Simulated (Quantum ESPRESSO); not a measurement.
# CrO2: valence-band photoemission, part 3 of 22

Aim: the valence spectrum of CrO2 from He I to hard X-rays, and which orbitals make each feature.

Quantum ESPRESSO 7.5; DFT, LDA, plane waves, ultrasoft GBRV pseudopotentials, scalar-relativistic (the session's first sound run).

So far: The starting structure; The base run: self-consistent run; The base run: levels for the DOS.

### 4. Projected DOS and spectra

projwfc.x splits the states by atom and shell, which the spectra need, since each shell has its own cross section.

Input file projwfc.in:

```
&projwfc
  prefix = 'pes'
  outdir = './tmp'
  filpdos = 'pes'
  ngauss = 0
  degauss = 0.00735
  DeltaE = 0.05
  Emin = -19.5
  Emax = 22.5
/
```

Run with:

```sh
$ OMP_NUM_THREADS=1 mpirun -n 4 projwfc.x -nk 4 -in projwfc.in > projwfc.out
```

Log:

```text
[banner, memory and clock lines left out]
Program PROJWFC v.7.5 starts

          URL

     ./tmp/pes.save/

     IMPORTANT: XC functional enforced from input :
     Exchange-correlation= PZ
                           (   1   1   0   0   0   0   0)
     Any further DFT definition will be discarded
     Please, verify this is what you really want

     G-vector sticks info

     Check: negative core charge=   -0.000010

     negative rho (up, down):  0.000E+00 4.884E-03

     Gaussian broadening (read from input): ngauss,degauss=   0    0.007350

     Calling projwave ....

  Problem Sizes
  natomwfc =           36
  nbnd     =           44
  nkstot   =          210
  npwx     =         1663
  nkb      =           88

     Atomic states used for projection
     (read from pseudopotential files):

     state #   1: atom   1 (Cr ), wfc  1 (l=0 m= 1)
     state #   2: atom   1 (Cr ), wfc  2 (l=1 m= 1)
     state #   3: atom   1 (Cr ), wfc  2 (l=1 m= 2)
     state #   4: atom   1 (Cr ), wfc  2 (l=1 m= 3)
     state #   5: atom   1 (Cr ), wfc  3 (l=0 m= 1)
     state #   6: atom   1 (Cr ), wfc  4 (l=2 m= 1)
     state #   7: atom   1 (Cr ), wfc  4 (l=2 m= 2)
     state #   8: atom   1 (Cr ), wfc  4 (l=2 m= 3)
     state #   9: atom   1 (Cr ), wfc  4 (l=2 m= 4)
     state #  10: atom   1 (Cr ), wfc  4 (l=2 m= 5)
     state #  11: atom   2 (Cr ), wfc  1 (l=0 m= 1)
     state #  12: atom   2 (Cr ), wfc  2 (l=1 m= 1)
     state #  13: atom   2 (Cr ), wfc  2 (l=1 m= 2)
     state #  14: atom   2 (Cr ), wfc  2 (l=1 m= 3)
     state #  15: atom   2 (Cr ), wfc  3 (l=0 m= 1)
     state #  16: atom   2 (Cr ), wfc  4 (l=2 m= 1)
     state #  17: atom   2 (Cr ), wfc  4 (l=2 m= 2)
     state #  18: atom   2 (Cr ), wfc  4 (l=2 m= 3)
     state #  19: atom   2 (Cr ), wfc  4 (l=2 m= 4)
     state #  20: atom   2 (Cr ), wfc  4 (l=2 m= 5)
     state #  21: atom   3 (O  ), wfc  1 (l=0 m= 1)
     state #  22: atom   3 (O  ), wfc  2 (l=1 m= 1)
     state #  23: atom   3 (O  ), wfc  2 (l=1 m= 2)
     state #  24: atom   3 (O  ), wfc  2 (l=1 m= 3)
     state #  25: atom   4 (O  ), wfc  1 (l=0 m= 1)
     state #  26: atom   4 (O  ), wfc  2 (l=1 m= 1)
     state #  27: atom   4 (O  ), wfc  2 (l=1 m= 2)
     state #  28: atom   4 (O  ), wfc  2 (l=1 m= 3)
     state #  29: atom   5 (O  ), wfc  1 (l=0 m= 1)
     state #  30: atom   5 (O  ), wfc  2 (l=1 m= 1)
     state #  31: atom   5 (O  ), wfc  2 (l=1 m= 2)
     state #  32: atom   5 (O  ), wfc  2 (l=1 m= 3)
     state #  33: atom   6 (O  ), wfc  1 (l=0 m= 1)
     state #  34: atom   6 (O  ), wfc  2 (l=1 m= 1)
     state #  35: atom   6 (O  ), wfc  2 (l=1 m= 2)
     state #  36: atom   6 (O  ), wfc  2 (l=1 m= 3)

 k =   0.0000000000  0.0000000000  0.0000000000
==== e(   1) =   -62.38112 eV ====
     psi = 0.494*[#   1]+0.494*[#  11]+0.003*[#   5]+0.003*[#  15]+0.001*[#  21]
          +0.001*[#  25]+0.001*[#  29]+0.001*[#  33]
    |psi|^2 = 1.000
==== e(   2) =   -62.37535 eV ====
     psi = 0.484*[#   1]+0.484*[#  11]+0.004*[#  23]+0.004*[#  24]+0.004*[#  27]
          +0.004*[#  28]+0.004*[#  31]+0.004*[#  32]+0.004*[#  35]+0.004*[#  36]
          +0.002*[#   5]+0.002*[#  15]
    |psi|^2 = 1.000
==== e(   3) =   -34.12365 eV ====
     psi = 0.247*[#   3]+0.247*[#   4]+0.247*[#  13]+0.247*[#  14]+0.001*[#  21]
          +0.001*[#  25]+0.001*[#  29]+0.001*[#  33]
    |psi|^2 = 1.000
==== e(   4) =   -34.12365 eV ====
     psi = 0.247*[#   3]+0.247*[#   4]+0.247*[#  13]+0.247*[#  14]+0.001*[#  21]
          +0.001*[#  25]+0.001*[#  29]+0.001*[#  33]
    |psi|^2 = 1.000
==== e(   5) =   -33.99104 eV ====
     psi = 0.248*[#   3]+0.248*[#   4]+0.248*[#  13]+0.248*[#  14]
    |psi|^2 = 1.000
==== e(   6) =   -33.99104 eV ====
     psi = 0.248*[#   3]+0.248*[#   4]+0.248*[#  13]+0.248*[#  14]
    |psi|^2 = 1.000
==== e(   7) =   -33.92003 eV ====
     psi = 0.496*[#   2]+0.496*[#  12]+0.002*[#  22]+0.002*[#  26]+0.002*[#  30]
          +0.002*[#  34]
    |psi|^2 = 1.000
==== e(   8) =   -33.90364 eV ====
     psi = 0.498*[#   2]+0.498*[#  12]
    |psi|^2 = 1.000
==== e(   9) =    -9.16486 eV ====
     psi = 0.179*[#   5]+0.179*[#  15]+0.156*[#  21]+0.156*[#  25]+0.156*[#  29]
          +0.156*[#  33]+0.006*[#   1]+0.006*[#  11]
    |psi|^2 = 0.998
==== e(  10) =    -7.35170 eV ====
     psi = 0.211*[#  21]+0.211*[#  25]+0.211*[#  29]+0.211*[#  33]+0.035*[#  10]
          +0.035*[#  20]+0.025*[#   6]+0.025*[#  16]+0.015*[#   5]+0.015*[#  15]

    |psi|^2 = 0.999
==== e(  11) =    -6.90650 eV ====
     psi = 0.246*[#  21]+0.246*[#  25]+0.246*[#  29]+0.246*[#  33]+0.002*[#   3]
          +0.002*[#   4]+0.002*[#  13]+0.002*[#  14]
    |psi|^2 = 0.996
==== e(  12) =    -6.90650 eV ====
     psi = 0.246*[#  21]+0.246*[#  25]+0.246*[#  29]+0.246*[#  33]+0.002*[#   3]
          +0.002*[#   4]+0.002*[#  13]+0.002*[#  14]
    |psi|^2 = 0.996
==== e(  13) =     2.67894 eV ====
     psi = 0.083*[#  23]+0.083*[#  24]+0.083*[#  27]+0.083*[#  28]+0.083*[#  31]
          +0.083*[#  32]+0.083*[#  35]+0.083*[#  36]+0.063*[#  10]+0.063*[#  20]
          +0.060*[#   5]+0.060*[#  15]+0.032*[#   6]+0.032*[#  16]+0.007*[#   1]
          +0.007*[#  11]+0.002*[#  21]+0.002*[#  25]+0.002*[#  29]+0.002*[#  33]

    |psi|^2 = 0.999
==== e(  14) =     3.35238 eV ====
     psi = 0.176*[#   6]+0.176*[#  16]+0.067*[#  23]+0.067*[#  24]+0.067*[#  27]
          +0.067*[#  28]+0.067*[#  31]+0.067*[#  32]+0.067*[#  35]+0.067*[#  36]
          +0.055*[#  10]+0.055*[#  20]
    |psi|^2 = 0.999
==== e(  15) =     3.78841 eV ====
     psi = 0.151*[#   9]+0.151*[#  19]+0.087*[#  23]+0.087*[#  24]+0.087*[#  27]
          +0.087*[#  28]+0.087*[#  31]+0.087*[#  32]+0.087*[#  35]+0.087*[#  36]

    |psi|^2 = 0.998
==== e(  16) =     5.00355 eV ====
     psi = 0.139*[#  22]+0.139*[#  26]+0.139*[#  30]+0.139*[#  34]+0.111*[#   7]
          +0.111*[#   8]+0.111*[#  17]+0.111*[#  18]
    |psi|^2 = 0.999
[...]
psi = 0.139*[#  22]+0.139*[#  26]+0.139*[#  30]+0.139*[#  34]+0.111*[#   7]
          +0.111*[#   8]+0.111*[#  17]+0.111*[#  18]
[...]
psi = 0.122*[#  23]+0.122*[#  24]+0.122*[#  27]+0.122*[#  28]+0.122*[#  31]
          +0.122*[#  32]+0.122*[#  35]+0.122*[#  36]+0.002*[#   3]+0.002*[#   4]
          +0.002*[#  13]+0.002*[#  14]
[...]
psi = 0.122*[#  23]+0.122*[#  24]+0.122*[#  27]+0.122*[#  28]+0.122*[#  31]
          +0.122*[#  32]+0.122*[#  35]+0.122*[#  36]+0.002*[#   3]+0.002*[#   4]
          +0.002*[#  13]+0.002*[#  14]
[...]
+0.004*[#  12]
[...]
+0.002*[#  12]
[...]
+0.003*[#  15]
[...]
+0.124*[#  32]+0.124*[#  35]+0.124*[#  36]
[...]
+0.001*[#  34]
[...]
+0.001*[#  31]+0.001*[#  32]+0.001*[#  35]+0.001*[#  36]
[...]
psi = 0.002*[#  22]+0.002*[#  26]+0.002*[#  30]+0.002*[#  34]
[...]
psi = 0.002*[#  22]+0.002*[#  26]+0.002*[#  30]+0.002*[#  34]
[...]
psi = 0.002*[#   5]+0.002*[#  15]
[...]
k =   0.0000000000  0.0000000000  0.3788995543
[...]
psi = 0.494*[#   2]+0.494*[#  12]+0.001*[#   5]+0.001*[#  15]
[...]
+0.004*[#  35]+0.004*[#  36]+0.002*[#   1]+0.002*[#  11]
[...]
psi = 0.003*[#  22]+0.003*[#  26]+0.003*[#  30]+0.003*[#  34]
[...]
psi = 0.003*[#  22]+0.003*[#  26]+0.003*[#  30]+0.003*[#  34]
[...]
+0.001*[#  31]+0.001*[#  32]+0.001*[#  35]+0.001*[#  36]
[...]
k =   0.0000000000  0.0000000000  0.5051994058
[...]
psi = 0.247*[#   3]+0.247*[#   4]+0.247*[#  13]+0.247*[#  14]
[...]
psi = 0.247*[#   3]+0.247*[#   4]+0.247*[#  13]+0.247*[#  14]
[...]
+0.001*[#  22]+0.001*[#  26]+0.001*[#  30]+0.001*[#  34]
[...]
+0.010*[#  29]+0.010*[#  33]+0.003*[#   1]+0.003*[#  11]
[...]
+0.001*[#   3]+0.001*[#   4]+0.001*[#  13]+0.001*[#  14]
[...]
+0.001*[#   3]+0.001*[#   4]+0.001*[#  13]+0.001*[#  14]
[...]
+0.002*[#   6]+0.002*[#  16]+0.002*[#   1]+0.002*[#  11]
[...]
psi = 0.003*[#  22]+0.003*[#  26]+0.003*[#  30]+0.003*[#  34]
[...]
+0.002*[#  35]+0.002*[#  36]+0.001*[#   6]+0.001*[#  16]
[...]
k =   0.0000000000  0.0000000000  0.6314992572
[...]
+0.001*[#  31]+0.001*[#  32]+0.001*[#  35]+0.001*[#  36]
[...]
+0.002*[#  21]+0.002*[#  25]+0.002*[#  29]+0.002*[#  33]
[...]
+0.008*[#  29]+0.008*[#  33]+0.004*[#   1]+0.004*[#  11]
[...]
+0.001*[#   3]+0.001*[#   4]+0.001*[#  13]+0.001*[#  14]
[...]
+0.001*[#   3]+0.001*[#   4]+0.001*[#  13]+0.001*[#  14]
[...]
+0.003*[#   1]+0.003*[#  11]+0.002*[#   6]+0.002*[#  16]
[...]
k =   0.0000000000  0.0000000000 -0.7577991087
[...]
+0.001*[#  31]+0.001*[#  32]+0.001*[#  35]+0.001*[#  36]
[...]
psi = 0.002*[#  22]+0.002*[#  26]+0.002*[#  30]+0.002*[#  34]
[...]
psi = 0.002*[#  22]+0.002*[#  26]+0.002*[#  30]+0.002*[#  34]
[...]
k =   0.0000000000  0.1250000000  0.0000000000
[...]
psi = 0.248*[#   3]+0.248*[#   4]+0.248*[#  13]+0.248*[#  14]
[...]
psi = 0.248*[#   3]+0.248*[#   4]+0.248*[#  13]+0.248*[#  14]
[...]
psi = 0.498*[#   2]+0.498*[#  12]
[...]
+0.033*[#  35]+0.033*[#  36]+0.019*[#   5]+0.019*[#  15]
[...]
+0.001*[#  32]+0.001*[#  33]+0.001*[#  35]+0.001*[#  36]
[...]
psi = 0.001*[#   9]+0.001*[#  19]
[...]
k =   0.0000000000  0.1250000000  0.1262998514
[...]
psi = 0.248*[#   3]+0.248*[#   4]+0.248*[#  13]+0.248*[#  14]
[...]
psi = 0.248*[#   3]+0.248*[#   4]+0.248*[#  13]+0.248*[#  14]
[...]
psi = 0.497*[#   2]+0.497*[#  12]
[...]
+0.002*[#   7]+0.002*[#   8]+0.002*[#  17]+0.002*[#  18]
[...]
+0.002*[#   3]+0.002*[#   4]+0.002*[#  13]+0.002*[#  14]
[...]
psi = 0.080*[#  23]+0.080*[#  24]+0.080*[#  27]+0.080*
[... cut ...]
  15]+0.019*[#   7]
[...]
+0.002*[#  35]+0.002*[#  36]
[...]
+0.002*[#  35]+0.002*[#  36]
[...]
+0.011*[#  22]+0.011*[#  26]+0.011*[#  30]+0.011*[#  34]
[...]
+0.011*[#  22]+0.011*[#  26]+0.011*[#  30]+0.011*[#  34]
[...]
+0.006*[#  21]+0.006*[#  25]+0.006*[#  29]+0.006*[#  33]
[...]
+0.006*[#  21]+0.006*[#  25]+0.006*[#  29]+0.006*[#  33]
[...]
psi = 0.002*[#   5]+0.002*[#  15]
[...]
psi = 0.002*[#   5]+0.002*[#  15]
[...]
+0.001*[#   1]+0.001*[#  11]
[...]
+0.001*[#   1]+0.001*[#  11]
[...]
psi = 0.009*[#   5]+0.009*[#  15]
[...]
psi = 0.009*[#   5]+0.009*[#  15]
[...]
k =  -0.5000000000 -0.5000000000  0.0000000000
[...]
+0.002*[#  34]
[...]
+0.002*[#  34]
[...]
+0.003*[#   1]+0.003*[#  11]
[...]
+0.003*[#   1]+0.003*[#  11]
[...]
+0.003*[#  14]
[...]
+0.003*[#  14]
[...]
+0.001*[#  14]
[...]
+0.001*[#  14]
[...]
+0.003*[#  12]
[...]
+0.003*[#  12]
[...]
+0.002*[#  13]+0.002*[#  14]
[...]
+0.002*[#  13]+0.002*[#  14]
[...]
+0.001*[#  32]+0.001*[#  35]+0.001*[#  36]
[...]
+0.001*[#  32]+0.001*[#  35]+0.001*[#  36]
[...]
psi = 0.248*[#   7]+0.248*[#   8]+0.248*[#  17]+0.248*[#  18]
[...]
psi = 0.248*[#   7]+0.248*[#   8]+0.248*[#  17]+0.248*[#  18]
[...]
+0.034*[#  28]+0.034*[#  31]+0.034*[#  32]+0.034*[#  35]+0.034*[#  36]

    |psi|^2 = 0.999
==== e(  30) =    12.67094 eV ====
     psi = 0.364*[#   9]+0.364*[#  19]+0.034*[#  23]+0.034*[#  24]+0.034*[#  27]
          +0.034*[#  28]+0.034*[#  31]+0.034*[#  32]+0.034*[#  35]+0.034*[#  36]

    |psi|^2 = 0.999
==== e(  31) =    14.59594 eV ====
     psi = 0.189*[#   6]+0.189*[#  16]+0.157*[#  10]+0.157*[#  20]+0.024*[#  21]
          +0.024*[#  25]+0.024*[#  29]+0.024*[#  33]+0.022*[#  23]+0.022*[#  24]
          +0.022*[#  27]+0.022*[#  28]+0.022*[#  31]+0.022*[#  32]+0.022*[#  35]
          +0.022*[#  36]+0.017*[#   5]+0.017*[#  15]
    |psi|^2 = 0.997
==== e(  32) =    14.59594 eV ====
     psi = 0.189*[#   6]+0.189*[#  16]+0.157*[#  10]+0.157*[#  20]+0.024*[#  21]
          +0.024*[#  25]+0.024*[#  29]+0.024*[#  33]+0.022*[#  23]+0.022*[#  24]
          +0.022*[#  27]+0.022*[#  28]+0.022*[#  31]+0.022*[#  32]+0.022*[#  35]
          +0.022*[#  36]+0.017*[#   5]+0.017*[#  15]
    |psi|^2 = 0.997
==== e(  33) =    15.16803 eV ====
     psi = 0.160*[#   7]+0.160*[#   8]+0.160*[#  17]+0.160*[#  18]+0.089*[#  22]
          +0.089*[#  26]+0.089*[#  30]+0.089*[#  34]
    |psi|^2 = 0.997
==== e(  34) =    15.16803 eV ====
     psi = 0.160*[#   7]+0.160*[#   8]+0.160*[#  17]+0.160*[#  18]+0.089*[#  22]
          +0.089*[#  26]+0.089*[#  30]+0.089*[#  34]
    |psi|^2 = 0.997
==== e(  35) =    21.34999 eV ====
     psi = 0.001*[#  23]+0.001*[#  24]+0.001*[#  27]+0.001*[#  28]+0.001*[#  31]
          +0.001*[#  32]+0.001*[#  35]+0.001*[#  36]
    |psi|^2 = 0.009
==== e(  36) =    21.34999 eV ====
     psi = 0.001*[#  23]+0.001*[#  24]+0.001*[#  27]+0.001*[#  28]+0.001*[#  31]
          +0.001*[#  32]+0.001*[#  35]+0.001*[#  36]
    |psi|^2 = 0.009
==== e(  37) =    22.97232 eV ====
     psi = 0.328*[#   5]+0.328*[#  15]+0.028*[#  21]+0.028*[#  25]+0.028*[#  29]
          +0.028*[#  33]+0.015*[#  23]+0.015*[#  24]+0.015*[#  27]+0.015*[#  28]
          +0.015*[#  31]+0.015*[#  32]+0.015*[#  35]+0.015*[#  36]+0.007*[#  10]
          +0.007*[#  20]+0.002*[#   6]+0.002*[#  16]+0.002*[#
```

Wall time 3 s (4 MPI ranks of Arm Neoverse V1, shared host).

This step gave:

| Item | Value |
| --- | --- |
| zero of energy | Fermi level |
| share of occupied states in no projected shell | 0.0042 of the occupied states in the window |
| DOS at the Fermi level | 1.786 states/eV/cell |

The DOS has structure finer than the step of the table below, so its rows give means over 1 eV, whole bins alone (the curve runs from -21.3 to 12.0 eV). Peaks (eV: height): total -17.6: 15.8, -6.2: 6.31, -4.0: 5.68, 1.8: 6.53; O 2p -6.2: 4.64, -4.0: 4.67, -2.1: 3.64, 3.3: 1.18; Cr 3d -0.5: 4.28, 0.7: 3.64, 1.8: 5.56, 3.3: 2.55; Cr 4s -18.6: 0.467, 9.6: 0.323, 10.3: 0.434, 10.9: 0.490; Cr 4p* 11.2: 2.02, 11.6: 1.50.

* holds the states left over by the projection beside any projected weight of its own. The DOS by E, zero at the Fermi level; means over each step; values in states/eV/cell:

```csv
E (eV),total,O 2p,Cr 3d,Cr 4s,Cr 4p*,O 2s
-20,0.0465,1.3e-4,8.9e-5,0.0161,5.2e-5,0.0300
-19,1.26,0.0119,0.0171,0.300,0.00548,0.922
-18,6.08,0.0386,0.308,0.234,0.0381,5.45
-17,0.618,0.00304,0.0246,7.3e-4,0.00454,0.583
-16,0,0,0,0,0,0
-15,0,0,0,0,0,0
-14,0,0,0,0,0,0
-13,0,0,0,0,0,0
-12,0,0,0,0,0,0
-11,0,0,0,0,0,0
-10,0,0,0,0,0,0
-9,0,0,0,0,0,0
-8,0.0507,0.0333,0.0116,0.00508,1.0e-4,6.2e-4
-7,2.22,1.54,0.517,0.126,0.0144,0.0195
-6,5.19,3.73,1.28,0.119,0.0412,0.0241
-5,3.98,2.86,0.969,0.0753,0.0281,0.0466
-4,5.04,4.05,0.826,0.0457,0.0641,0.0516
-3,4.16,3.29,0.799,0.0162,0.0386,0.0197
-2,3.09,2.68,0.373,0.00580,0.0233,0.0130
-1,2.69,0.693,1.96,0.0137,0.0152,0.0103
0,2.52,0.684,1.81,0.00704,0.0139,0.00757
1,4.02,0.679,3.27,0.0143,0.0330,0.0234
2,4.23,0.756,3.34,0.0101,0.0268,0.0977
3,2.69,0.767,1.76,0.0110,0.0255,0.127
4,2.80,0.895,1.78,0.0119,0.0279,0.0843
5,1.27,0.442,0.794,0.00371,0.0103,0.0159
6,0.0520,0.0196,0.0318,9.7e-5,3.0e-4,2.8e-4
7,0.00773,1.1e-4,6.3e-5,0.00459,5.1e-4,0.00246
8,0.163,0.00803,0.00163,0.0941,0.0177,0.0418
9,0.339,0.0267,0.00384,0.183,0.0666,0.0587
10,0.753,0.0567,0.00738,0.335,0.285,0.0690
11,1.85,0.0637,0.00873,0.357,1.38,0.0435
```

Simulated valence spectra by photon energy, shown to 13 eV, since a deeper line would dwarf them at some energies; the 100 % can be that line's tail at the edge; this run's widths, added to any smearing of the DOS itself: Gaussian 0.3 eV, Lorentzian 0.2 eV plus 0.05 an eV of depth. Intensity against binding energy, zero at the Fermi level; values in % of the maximum within 13 eV:

```csv
binding energy (eV),21.2 eV,60 eV,1486.7 eV,5950 eV
-1.0,2.28,2.75,3.56,4.24
-0.5,4.18,5.30,6.55,6.04
0.0,21.9,30.1,36.4,22.0
0.5,52.2,76.1,97.7,57.2
1.0,39.5,53.4,63.3,38.9
1.5,38.7,41.2,33.6,24.3
2.0,72.8,71.5,47.4,37.6
2.5,77.2,77.1,54.4,44.2
3.0,85.3,86.1,62.9,52.2
3.5,93.6,94.1,70.5,65.0
4.0,99.5,99.6,77.1,82.0
4.5,86.2,87.6,73.9,88.4
5.0,78.6,81.8,72.1,85.1
5.5,79.1,83.2,72.5,80.0
6.0,90.6,94.3,79.1,89.5
6.5,78.3,81.0,71.2,98.6
7.0,41.5,43.3,42.0,68.1
7.5,17.1,18.0,19.7,34.7
8.0,7.19,7.65,9.92,18.6
8.5,4.03,4.36,7.15,14.5
9.0,2.70,3.00,6.29,13.7
9.5,1.98,2.27,6.10,14.0
10.0,1.52,1.83,6.26,15.0
10.5,1.22,1.55,6.66,16.5
11.0,1.00,1.37,7.31,18.5
11.5,-,1.25,8.20,21.2
12.0,-,1.19,9.41,24.6
12.5,-,1.18,11.0,29.1
```

Maxima picked by a test of local sharpness, so broad peaks and shoulders can be missing; peaks within 0.45 eV of a curve's cut are left out. Valence peaks, by row:

```csv
photon energy (eV),binding energy (eV),height (% of the maximum within 13 eV),main shell,its share (%)
21.2,6.102,91.69,O 2p,85.85
21.2,3.902,100,O 2p,90.42
21.2,2.202,76.74,O 2p,91.66
21.2,0.5521,53.19,Cr 3d,62.35
60,17.75,40,O 2s,89.26
60,6.102,95.18,O 2p,75.33
60,3.902,100,O 2p,82.35
60,0.5521,77.71,Cr 3d,76.24
1487,17.75,767,O 2s,98.4
1487,6.102,79.89,Cr 3d,41.68
1487,4.052,77.28,O 2p,47.19
1487,0.5521,100,Cr 3d,85.75
5950,17.75,2067,O 2s,97.8
5950,6.402,100,Cr 4s,48.86
5950,4.452,88.59,O 2s,42.63
5950,0.6021,59.36,Cr 3d,57.55
```

(Part 3 of 22 ends here.)

[Logs are printed without paths, hosts, clocks, repeated set-up lines and the standing remarks that a program may print on its own settings, such as how far it seeks lower states.]

[Hosts, paths, dates, database ids (printed as entryN), source tags and the programs' standing remarks are cut or masked in the printed files.]

[Maps of the electrostatic potential energy from the unnamed code leave out the sawtooth potential of an applied field or a dipole correction, so their vacuum need not be flat; work functions include it.]

[Peak lists hold at most the 14 tallest peaks of each spectrum; further lines can be left out.]
